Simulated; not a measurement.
## Al(100) / 3 layers Pd(100) / Al(100): resistance against film thickness

How does the resistance across the layers grow with the film in Al(100) / 3 layers Pd(100) / Al(100)?

Method: plane-wave DFT, PBE, PAW files; ballistic transport by layer matching (Landauer), zero bias.

Report form: the programs' logs are mostly left out.

## Step 1: The starting structure

The cell holds 11 atoms: 8 Al and 3 Pd. Cell: a = 2.862 Å, b = 2.862 Å, c = 21.674 Å, α = 86.2°, β = 86.2°, γ = 90.0°. It derives from Al and Pd. Regions: lead, 8 atoms (8 Al); films, 3 atoms (3 Pd). The structure is stacked along c, and the current runs across the ab planes.

Coordinates:

```cif
data_structure
_symmetry_space_group_name_H-M 'P 1'
_symmetry_Int_Tables_number 1
_cell_length_a 2.8623
_cell_length_b 2.8623
_cell_length_c 21.6742
_cell_angle_alpha 86.214
_cell_angle_beta 86.214
_cell_angle_gamma 90.000
_cell_volume 176.80
loop_
_atom_site_label
_atom_site_type_symbol
_atom_site_fract_x
_atom_site_fract_y
_atom_site_fract_z
_atom_site_occupancy
Al1 Al 0.97655 0.97655 0.04690 1
Al2 Al 0.42966 0.42966 0.14069 1
Al3 Al 0.88276 0.88276 0.23448 1
Al4 Al 0.33586 0.33586 0.32827 1
Pd5 Pd 0.79161 0.79161 0.41678 1
Pd6 Pd 0.25000 0.25000 0.50000 1
Pd7 Pd 0.70839 0.70839 0.58322 1
Al8 Al 0.16414 0.16414 0.67173 1
Al9 Al 0.61724 0.61724 0.76552 1
Al10 Al 0.07034 0.07034 0.85931 1
Al11 Al 0.52345 0.52345 0.95310 1
```

## Step 2: With 3 layers

The film is laid into the lead at the lead's in-plane lattice, and the cell closes on the lead's own image. The mesh across the current, 26×26, is finer than the density's, because channels open and close sharply across the zone. Energies from -1 to 1 eV in steps of 0.036 eV cover the slope of the Fermi function at 300 K, so the program can form a conductance.

input.yaml

```yaml
crystal:
  lattice:
    - [2.862347037, 0.0, 0.0]
    - [0.0, 2.862347037, 0.0]
    - [1.4311735185, 1.4311735185, 21.579519205]
  atoms:
    - { symbol: Al, position: [0.9765520147, 0.9765520147, 0.0468959707] }
    - { symbol: Al, position: [0.429656044, 0.429656044, 0.1406879121] }
    - { symbol: Al, position: [0.8827600733, 0.8827600733, 0.2344798534] }
    - { symbol: Al, position: [0.3358641026, 0.3358641026, 0.3282717948] }
    - { symbol: Pd, position: [0.7916107448, 0.7916107448, 0.4167785103] }
    - { symbol: Pd, position: [0.25, 0.25, 0.5] }
    - { symbol: Pd, position: [0.7083892552, 0.7083892552, 0.5832214897] }
    - { symbol: Al, position: [0.1641358974, 0.1641358974, 0.6717282052] }
    - { symbol: Al, position: [0.6172399267, 0.6172399267, 0.7655201466] }
    - { symbol: Al, position: [0.070343956, 0.070343956, 0.8593120879] }
    - { symbol: Al, position: [0.5234479853, 0.5234479853, 0.9531040293] }
kpoints:
  mp_grid: { grid: [13, 13, 2] }
hamiltonian:
  xc: pbe
scf:
  occupations: { method: fermi_dirac, width: 0.1 }
output:
  transmission: { leads: [[0, 1]], kmesh: [26, 26], e_range: [-1.0, 1.0], de: 0.036 }
  write_potential: true
  write_density: true
  volumetric_format: npy
  elf: true
```

Started as:

```bash
$ dft run input.yaml --threads 4 --pin off --max-ram 8192MiB --backend cpu --events-out ev --progress --plain --runs-dir out
```

The job ended after 4.8 min (4 threads of AMD EPYC 7R43, shared host; peak memory 0.93 GiB; 18 min of CPU time).

Numbers from this step:

```
free energy                                                                : -25220.3633 eV
energy at zero smearing                                                    : -25220.2761 eV
Fermi energy                                                               : 10.89 eV
cell area                                                                  : 8.193 Å²
step of the lead's potential                                               : 27 meV
ballistic conductance of the lead                                          : 1.53e15 S/m²
estimated errors of the lead's conductance                                 : 0, 5.4, 0.1 % (band edges, k-mesh, distance from neutral)
lead conductance per cell                                                  : 1.617 G₀
conductance of the junction                                                : 3.51e14 S/m²
junction conductance per cell                                              : 0.3709 G₀
estimated errors of the junction's conductance                             : 0.2, 0, 10.3, 17.9, 1 % (energy step, band edges, k-mesh, leads' steps, distance from neutral)
area resistance that the stack adds (contact term taken off, spin by spin) : 2.197 fΩ m²
```

Per spin. Transmission, zone mean against energy, zero at the Fermi level:

energy (eV), transmission, zone mean and a bar from the least value:
```
   -1.000      0.672 ##############################
   -0.928      0.644 ###########################
   -0.856      0.603 #######################
   -0.784      0.571 #####################
   -0.712      0.511 ###############
   -0.676      0.481 ############
   -0.604      0.433 ########
   -0.532      0.409 #####
   -0.460      0.382 ###
   -0.388      0.361 #
   -0.316      0.375 ##
   -0.244      0.352 
   -0.172      0.381 ###
   -0.100      0.355 
   -0.028      0.361 #
    0.008      0.379 ###
    0.080      0.373 ##
    0.152      0.407 #####
    0.224      0.432 #######
    0.296      0.440 ########
    0.368      0.460 ##########
    0.440      0.464 ###########
    0.512      0.492 #############
    0.584      0.476 ############
    0.656      0.485 ############
    0.692      0.499 ##############
    0.764      0.503 ##############
    0.836      0.531 #################
    0.908      0.535 #################
    0.980      0.551 ###################
```

Per spin. Table of open channels, zone mean, lead by energy, zero at the Fermi level:

energy (eV), open channels, zone mean, lead and a bar from the least value:
```
   -1.000       1.54 ##
   -0.964       1.56 ####
   -0.892       1.57 #####
   -0.856       1.58 ######
   -0.784       1.55 ###
   -0.748       1.57 #####
   -0.676       1.56 ####
   -0.640       1.55 ###
   -0.568       1.54 ##
   -0.532       1.54 ##
   -0.460       1.52 
   -0.424       1.52 
   -0.352       1.55 ###
   -0.316       1.55 ###
   -0.244       1.56 ####
   -0.208       1.61 ########
   -0.136       1.55 ###
   -0.100       1.57 #####
   -0.028       1.62 #########
    0.008       1.63 ##########
    0.080       1.60 #######
    0.116       1.63 ##########
    0.188       1.66 #############
    0.224       1.67 ##############
    0.296       1.69 ################
    0.332       1.74 ####################
    0.404       1.77 #######################
    0.440       1.76 ######################
    0.512       1.77 #######################
    0.548       1.78 ########################
    0.620       1.77 #######################
    0.656       1.75 #####################
    0.728       1.76 ######################
    0.764       1.76 ######################
    0.836       1.80 ##########################
    0.872       1.80 ##########################
    0.944       1.85 ##############################
    0.980       1.84 #############################
```

Transmission over k1 and k2. At 0.0080 eV from the Fermi level.

Values, 12 rows by 16 columns, each cell a mean:
```
0.18 0.42 0.40 0.36 0.29 0.17 0.15 0.74 0.91 0.42 0.12 0.22 0.31 0.40 0.39 0.39
0.13 0.53 0.98 0.71 0.53 0.22 0.12 0.07 0.14 0.07 0.16 0.32 0.62 0.82 0.90 0.29
0.14 0.42 0.70 0.25 0.20 0.14 0.56 0.40 0.31 0.48 0.43 0.16 0.14 0.39 0.76 0.25
0.08 0.25 0.29 0.20 0.24 0.77 0.73 0.44 0.38 0.52 0.84 0.56 0.13 0.22 0.36 0.16
0.07 0.21 0.11 0.29 0.75 0.65 0.41 0.32 0.32 0.33 0.48 0.74 0.66 0.11 0.15 0.16
1.00 0.79 0.11 0.24 0.42 0.37 0.32 0.39 0.48 0.35 0.32 0.41 0.39 0.18 0.25 0.96
0.59 0.58 0.05 0.29 0.54 0.44 0.33 0.34 0.38 0.32 0.35 0.50 0.51 0.14 0.19 0.65
0.04 0.16 0.19 0.18 0.63 0.83 0.55 0.35 0.33 0.40 0.67 0.83 0.47 0.13 0.19 0.11
0.12 0.34 0.47 0.31 0.06 0.45 0.80 0.48 0.40 0.59 0.77 0.24 0.08 0.33 0.59 0.20
0.15 0.49 0.85 0.33 0.34 0.12 0.24 0.23 0.23 0.24 0.20 0.20 0.29 0.52 0.84 0.29
0.14 0.53 0.85 0.73 0.57 0.25 0.18 0.34 0.39 0.23 0.16 0.39 0.65 0.79 0.79 0.32
0.33 0.22 0.16 0.18 0.15 0.09 0.07 0.76 1.05 0.37 0.05 0.11 0.16 0.19 0.16 0.24
```
Columns: k1 (b1) from -0.5 to 0.462; rows upwards: k2 (b2) from -0.5 to 0.462.

Open channels over k1 and k2. At 0.0080 eV from the Fermi level.

Values, 12 rows by 16 columns, each cell a mean:
```
2.68 3.32 1.83 1.97 2.00 1.96 1.92 1.92 1.92 1.92 1.92 1.99 2.00 1.82 2.33 3.65
1.85 1.99 2.93 2.41 1.53 1.21 1.00 1.00 1.00 1.00 1.00 1.36 1.76 2.79 2.66 1.73
2.00 2.00 2.04 1.46 1.02 1.23 1.62 1.69 1.69 1.69 1.44 1.16 1.05 1.83 2.01 2.00
2.00 1.95 1.32 1.00 1.49 1.23 1.23 1.23 1.23 1.23 1.23 1.40 1.24 1.00 1.66 2.00
2.00 1.85 1.00 1.26 1.88 1.00 1.00 1.00 1.00 1.00 1.00 1.31 1.83 1.00 1.23 2.00
2.00 1.85 1.00 1.31 1.92 1.00 1.00 1.00 1.00 1.00 1.00 1.31 1.92 1.00 1.23 2.00
2.00 1.85 1.00 1.31 1.92 1.00 1.00 1.00 1.00 1.00 1.00 1.31 1.92 1.00 1.23 2.00
2.00 1.87 1.07 1.12 1.73 1.00 1.00 1.00 1.00 1.00 1.00 1.31 1.54 1.00 1.33 2.00
2.00 2.00 1.59 1.02 1.22 1.46 1.66 1.69 1.69 1.69 1.57 1.41 1.09 1.11 1.88 2.00
2.00 1.86 2.56 2.18 1.09 1.00 1.20 1.23 1.23 1.23 1.11 1.00 1.31 2.64 2.24 1.88
2.59 2.65 2.59 2.11 1.89 1.63 1.38 1.38 1.38 1.38 1.38 1.81 1.96 2.19 2.81 2.46
2.15 3.16 1.78 1.99 2.00 2.00 2.00 2.00 2.00 2.00 2.00 2.00 2.00 1.96 2.20 2.83
```
Columns: k1 (b1) from -0.5 to 0.462; rows upwards: k2 (b2) from -0.5 to 0.462.

ELF in the ca plane at fractional y = 0.070, with atoms of Al within 0.2 Å of it. It is the smooth field of the valence electrons, not physical close to the nuclei.

Values, 5 rows by 16 columns, each cell a mean:
```
0.34 0.22 0.45 0.36 0.44 0.27 0.50 0.37 0.30 0.33 0.20 0.20 0.20 0.30 0.48 0.59
0.59 0.56 0.55 0.51 0.57 0.48 0.55 0.43 0.30 0.30 0.19 0.20 0.22 0.26 0.51 0.59
0.59 0.58 0.61 0.62 0.56 0.53 0.60 0.48 0.32 0.20 0.32 0.32 0.19 0.32 0.48 0.60
0.57 0.54 0.58 0.57 0.57 0.54 0.60 0.45 0.36 0.19 0.42 0.45 0.18 0.37 0.13 0.41
0.29 0.22 0.47 0.41 0.54 0.45 0.57 0.48 0.29 0.21 0.34 0.37 0.19 0.36 0.15 0.37
```
Columns run along c (16.0 Å, from fractional 0.00 to 0.74 of the cell), rows up along a (2.9 Å).

Valence density in the ca plane at fractional y = 0.070, with atoms of Al within 0.2 Å of it. It is the smooth field of the valence electrons, not physical close to the nuclei.

Values in e/Å³, 5 rows by 16 columns, each cell a mean:
```
0.2 0.1 0.2 0.1 0.2 0.2 0.2 0.2 0.7 1.0 0.3 0.3 0.4 0.3 0.2 0.2
0.2 0.2 0.2 0.2 0.2 0.2 0.2 0.2 0.6 0.9 0.3 0.3 0.5 0.3 0.2 0.2
0.2 0.2 0.2 0.2 0.2 0.2 0.2 0.2 0.2 0.3 1.2 1.2 0.3 0.2 0.2 0.2
0.2 0.2 0.2 0.2 0.2 0.2 0.2 0.2 0.2 0.2 3.2 3.6 0.2 0.2 0.1 0.2
0.2 0.1 0.2 0.2 0.2 0.2 0.2 0.2 0.3 0.4 1.4 1.8 0.2 0.2 0.1 0.2
```
Columns run along c (16.0 Å, from fractional 0.00 to 0.74 of the cell), rows up along a (2.9 Å).

Electrostatic potential energy in the ca plane at fractional y = 0.070, with atoms of Al within 0.2 Å of it. With pseudopotentials it is smooth inside the atoms' cores, unlike the true potential.

Values in eV, 5 rows by 16 columns, each cell a mean:
```
-2 -4 10 12 -1 -6 10 12  2 -2 11 10  9 10  1  6
 6  3 10 10  5 -1  9  9  5  0 11 12  7 10 10 11
11 10  9  6 10 10  6  0 10 10  0  0 11 11  1  7
 4  2 10  8 10  9  6 -3 11 12 -7 -9 12  9 -4  0
-2 -3 10 11  2 -2  9  6  9  9 -2 -4 12  9 -3 -1
```
Columns run along c (16.0 Å, from fractional 0.00 to 0.74 of the cell; values clipped at the 3rd and 97th percentile), rows up along a (2.9 Å).

The lead's potential steps by 27 meV from period to period, which the log calls too much for a lead. The program estimates the junction's conductance to 10 % from the k-mesh, 1 % from the leads' distance from neutral and 18 % from their steps.

By hand: 1/G − 1/G_lead = 1/0.3507 − 1/1.529 = 2.20 fΩ m² with G in 10¹⁵ S/m².

## Step 3: With 5 layers, k-mesh 13×13×1, film layers 5

The stack now holds 5 film layers; the k-mesh follows the cell, and the energies span -0.27 to 0.27 eV.

System of this step: Al(100) / 5 layers Pd(100) / Al(100). The cell holds 13 atoms: 8 Al and 5 Pd. Cell: a = 2.862 Å, b = 2.862 Å, c = 25.253 Å, α = 86.8°, β = 86.8°, γ = 90.0°. It derives from Al and Pd. Regions: lead, 8 atoms (8 Al); films, 5 atoms (5 Pd). The structure is stacked along c, and the current runs across the ab planes.

input.yaml

```yaml
crystal:
  lattice:
    - [2.862347037, 0.0, 0.0]
    - [0.0, 2.862347037, 0.0]
    - [1.4311735185, 1.4311735185, 25.171278675]
  atoms:
    - { symbol: Al, position: [0.9798978726, 0.9798978726, 0.0402042547] }
    - { symbol: Al, position: [0.4396936179, 0.4396936179, 0.1206127642] }
    - { symbol: Al, position: [0.8994893631, 0.8994893631, 0.2010212737] }
    - { symbol: Al, position: [0.3592851084, 0.3592851084, 0.2814297832] }
    - { symbol: Pd, position: [0.8213463848, 0.8213463848, 0.3573072303] }
    - { symbol: Pd, position: [0.2856731924, 0.2856731924, 0.4286536152] }
    - { symbol: Pd, position: [0.75, 0.75, 0.5] }
    - { symbol: Pd, position: [0.2143268076, 0.2143268076, 0.5713463848] }
    - { symbol: Pd, position: [0.6786536152, 0.6786536152, 0.6426927697] }
    - { symbol: Al, position: [0.1407148916, 0.1407148916, 0.7185702168] }
    - { symbol: Al, position: [0.6005106369, 0.6005106369, 0.7989787263] }
    - { symbol: Al, position: [0.0603063821, 0.0603063821, 0.8793872358] }
    - { symbol: Al, position: [0.5201021274, 0.5201021274, 0.9597957453] }
kpoints:
  mp_grid: { grid: [13, 13, 1] }
hamiltonian:
  xc: pbe
scf:
  occupations: { method: fermi_dirac, width: 0.1 }
output:
  transmission:
    leads: [[0, 1]]
    kmesh: [26, 26]
    e_range: [-0.27, 0.27]
    de: 0.036
  write_potential: true
  write_density: true
  volumetric_format: npy
```

Wall time 3.2 min (4 threads); peak memory 0.93 GiB.

Numbers from this step:

| Item | Value |
| --- | --- |
| free energy | -39166.0241 eV |
| energy at zero smearing | -39165.8641 eV |
| Fermi energy | 12.19 eV |
| step of the lead's potential | 29.3 meV |
| estimated errors of the lead's conductance | 0, 5.5, 0.1 % (band edges, k-mesh, distance from neutral) |
| lead conductance per cell | 1.618 G₀ |
| conductance of the junction | 3.76e14 S/m² |
| junction conductance per cell | 0.3977 G₀ |
| estimated errors of the junction's conductance | 0.6, 0.3, 10.1, 51.1, 0.7 % (energy step, band edges, k-mesh, leads' steps, distance from neutral) |
| area resistance that the stack adds (contact term taken off, spin by spin) | 2.005 fΩ m² |

Per spin. The transmission, zone mean by energy, zero at the Fermi level:

```
energy (eV)  transmission, zone mean
     -0.270                    0.429
     -0.234                    0.400
     -0.198                    0.379
     -0.162                    0.395
     -0.126                    0.430
     -0.090                    0.459
     -0.054                    0.404
     -0.018                    0.390
      0.018                    0.395
      0.054                    0.388
      0.090                    0.356
      0.126                    0.341
      0.162                    0.332
      0.198                    0.338
      0.234                    0.343
      0.270                    0.348
```

The conductance of the junction is 3.8e14 S/m², 7.2 % over the 3.5e14 S/m² of the last finished run, within the error estimates, leads' steps apart, of 10 and 10 %. The estimate from the leads' steps, 51 %, is larger still.

## Step 4: With 6 layers, k-mesh 13×13×1, film layers 6

The stack now holds 6 film layers; the k-mesh follows the cell, and the energies span -0.27 to 0.27 eV.

System of this step: Al(100) / 6 layers Pd(100) / Al(100). The cell holds 14 atoms: 8 Al and 6 Pd. Cell: a = 2.862 Å, b = 2.862 Å, c = 26.967 Å, α = 90.0°, β = 90.0°, γ = 90.0°. It derives from Al and Pd. Regions: lead, 8 atoms (8 Al); films, 6 atoms (6 Pd). The structure is stacked along c, and the current runs across the ab planes.

input.yaml, the sections that differ from step 3:

```yaml
crystal:
  lattice:
    - [2.862347037, 0.0, 0.0]
    - [0.0, 2.862347037, 0.0]
    - [0.0, 0.0, 26.96715841]
  atoms:
    - { symbol: Al, position: [0.0, 0.0, 0.0375268497] }
    - { symbol: Al, position: [0.5, 0.5, 0.112580549] }
    - { symbol: Al, position: [0.0, 0.0, 0.1876342484] }
    - { symbol: Al, position: [0.5, 0.5, 0.2626879478] }
    - { symbol: Pd, position: [0.0, 0.0, 0.3335123312] }
    - { symbol: Pd, position: [0.5, 0.5, 0.4001073987] }
    - { symbol: Pd, position: [0.0, 0.0, 0.4667024662] }
    - { symbol: Pd, position: [0.5, 0.5, 0.5332975338] }
    - { symbol: Pd, position: [0.0, 0.0, 0.5998926013] }
    - { symbol: Pd, position: [0.5, 0.5, 0.6664876688] }
    - { symbol: Al, position: [0.0, 0.0, 0.7373120522] }
    - { symbol: Al, position: [0.5, 0.5, 0.8123657516] }
    - { symbol: Al, position: [0.0, 0.0, 0.887419451] }
    - { symbol: Al, position: [0.5, 0.5, 0.9624731503] }
# kpoints, hamiltonian, scf, output: as in step 3
```

The job ended after 2 min (4 threads; peak memory 0.88 GiB; 6.9 min of CPU time).

Numbers from this step:

| Quantity | Value |
| --- | --- |
| free energy | -46138.8623 eV |
| energy at zero smearing | -46138.6743 eV |
| Fermi energy | 12.70 eV |
| step of the lead's potential | 28.3 meV |
| estimated errors of the lead's conductance | 0, 5.4, 0.1 % (band edges, k-mesh, distance from neutral) |
| lead conductance per cell | 1.617 G₀ |
| conductance of the junction | 3.97e14 S/m² |
| junction conductance per cell | 0.4199 G₀ |
| estimated errors of the junction's conductance | 1, 0, 8.3, 39560, 0.8 % (energy step, band edges, k-mesh, leads' steps, distance from neutral) |
| area resistance that the stack adds (contact term taken off, spin by spin) | 1.864 fΩ m² |

Per spin. Table of transmission, zone mean by energy, zero at the Fermi level:

```
energy (eV)  transmission, zone mean
     -0.270                    0.373
     -0.234                    0.363
     -0.198                    0.318
     -0.162                    0.297
     -0.126                    0.331
     -0.090                    0.371
     -0.054                    0.413
     -0.018                    0.411
      0.018                    0.426
      0.054                    0.430
      0.090                    0.451
      0.126                    0.396
      0.162                    0.344
      0.198                    0.324
      0.234                    0.333
      0.270                    0.346
```

The conductance of the junction is 4.0e14 S/m², 5.6 % over the 3.8e14 S/m² of the last finished run, within the error estimates, leads' steps apart, of 10 and 8.3 %. The estimate from the leads' steps, 39560 %, is larger still.

[end of part 1 of 2]

[Logs are printed without paths, hosts, clocks, repeated set-up lines and the standing remarks that a program may print on its own settings, such as how far it seeks lower states.]

[Hosts, paths, dates, database ids (printed as entryN), source tags and the programs' standing remarks are cut or masked in the printed files.]
